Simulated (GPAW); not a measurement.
```xyz
16
Lattice="0.000 4.328 4.328 4.328 0.000 4.328 4.328 4.328 0.000" Properties=species:S:1:pos:R:3 pbc="T T T" subject="Core-hole calculation of the C K edge in rock-salt (TiC)₁₋ₓ(ZrC)ₓ at x = 0" method="X-ray absorption from dipole matrix elements to empty bands, plane-wave PAW LDA (and 1 further level or step)" program="GPAW 26.7.0" settings_of_one_run="absorber element C, edge K, core hole XCH, cutoff 500 eV, 4×4×4 k-mesh, smearing width 0.1 eV, charge keyword -1 e, hole distance 6.121 Å, k mesh spectrum 6×6×6, empty bands 125, core width tabulated 0.0868 eV" cost="5 runs, 6.1 min in all on 4 MPI ranks of AMD EPYC 7B13 (Zen 3), shared host (the runs of this entry)" absorber_and_edge="C K, atom 2 of the ground-state input (counted from 1)" surroundings="6 Ti at 2.16 Å (octahedral)" highest_intensity_below_16_ev="3.1 eV above the zero, height 2.67" photon_energy_of_the_zero_with_the_added_terms="278.2 eV (raw 284.9 eV; LDA puts this hole about 3 eV below PBE, itself good to a few eV)"
Ti    0.000    0.000    0.000
C     2.164    4.328    4.328
Ti    2.164    2.164    0.000
C     4.328    6.492    4.328
Ti    2.164    0.000    2.164
C     4.328    4.328    6.492
Ti    4.328    6.492    6.492
C     6.492    6.492    6.492
Ti    0.000    2.164    2.164
C     2.164    2.164    2.164
Ti    6.492    4.328    6.492
C     4.328    4.328    2.164
Ti    2.164    2.164    4.328
C     4.328    2.164    4.328
Ti    4.328    4.328    4.328
C     6.492    4.328    4.328
```

[Logs are printed without paths, hosts, clocks, repeated set-up lines and the standing remarks that a program may print on its own settings, such as how far it seeks lower states.]

[Hosts, paths, dates, database ids (printed as entryN), source tags and the programs' standing remarks are cut or masked in the printed files.]

[Lists of maxima count a maximum above −3 eV only where it reaches 4 % of the highest in the window and stands out from its surroundings by 2 % of it (1.5 % where it reaches 55 %); shoulders and weaker maxima are passed over, and of the rest the first, up to two pre-edge ones and the few strongest are named.]
